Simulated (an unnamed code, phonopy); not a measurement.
## ReS (hypothetical): pressure against volume, fitted and tested on a withheld row

System: ReS (hypothetical), 1 Re and 1 S in the cell, space group F-43m. From the study “Grüneisen parameters and expansion of ReS (hypothetical, F-43m)”.

Method: DFT PBEsol, scalar-relativistic, plane waves, PAW (unnamed code). Settings shared by all rows: cutoff 420 eV. Imaginary modes appear at V/V0 = 0.97, 0.985, 1, 1.015, 1.03 and 1.05, so too few stable volumes remain for a free-energy fit. In a metal soft modes also hang on the k-mesh and the smearing, which were not converged here. The cell has an odd number of electrons and the run has no spin polarisation, so it is forced to be a metal; the real compound may order or distort.

Computed values, one withheld:

| volume (Å³/atom) | pressure (GPa) |
| --- | --- |
| 16.89 | 6.39 |
| 17.151 | 3.06 |
| 17.412 | ? |
| 17.673 | -2.81 |
| 17.934 | -5.39 |
| 18.282 | -8.51 |

**Question.** Fit the rows given and predict the pressure at volume = 17.412 Å³/atom.

**Law.** The bulk modulus is B = −dP/d ln V, and it changes with volume, so the pressure is fitted as a parabola in u = ln(V/17.673). In symbols, P = c0 + c1 u + c2 u², with pressure in GPa.

**Fit.** Least squares on 5 rows gives c0 = -2.8103, c1 = -182.981 and c2 = 439.239.

| volume (Å³/atom) | u | computed | fit | computed − fit |
| --- | --- | --- | --- | --- |
| 16.89 | -0.045316 | 6.39 | 6.384 | 0.006 |
| 17.151 | -0.029982 | 3.06 | 3.071 | -0.011 |
| 17.673 | 0 | -2.81 | -2.810 | 0.000 |
| 17.934 | 0.01466 | -5.39 | -5.398 | 0.008 |
| 18.282 | 0.033879 | -8.51 | -8.505 | -0.005 |

At V = 17.673, where u = 0, the slope gives B = −dP/d ln V = 183 GPa. The fit crosses zero pressure at u = -0.0148, V = 17.41 Å³/atom.

**Prediction.** At volume = 17.412 Å³/atom, u = -0.014878, so the law predicts 0.009 GPa. The computed value is 0.01 GPa, within one unit of its last digit of the prediction. The row lies between fitted rows, so this is an interpolation. The miss is of the size of the rounding of the printed values.

Wall times in the study that this comes from, which may hold more runs than are used here (unnamed code, PBEsol, ReS, 2 atoms, cutoff 420 eV), all on 4 threads of Arm Neoverse V1, shared host:

| run | k-mesh | q-mesh | runs | wall time |
| --- | --- | --- | --- | --- |
| SCF | 6×6×6 | – | 1 | 0.97 s |
| cell relaxation | 6×6×6 | – | 1 | 2.8 s |
| cell relaxation | 14×14×14 | – | 1 | 4.8 s |
| cell relaxation | 16×16×16 | – | 1 | 6.5 s |
| DFPT phonons | 16×16×16 | 4×4×4 | 6 | 7.1 to 7.9 min each |
| SCF | 16×16×16 | – | 5 | 1.5 to 1.9 s each |

[Hosts, paths, dates, database ids (printed as entryN), source tags and the programs' standing remarks are cut or masked in the printed files.]

[A step with changed settings may run another functional than the one named; its input shows which.]
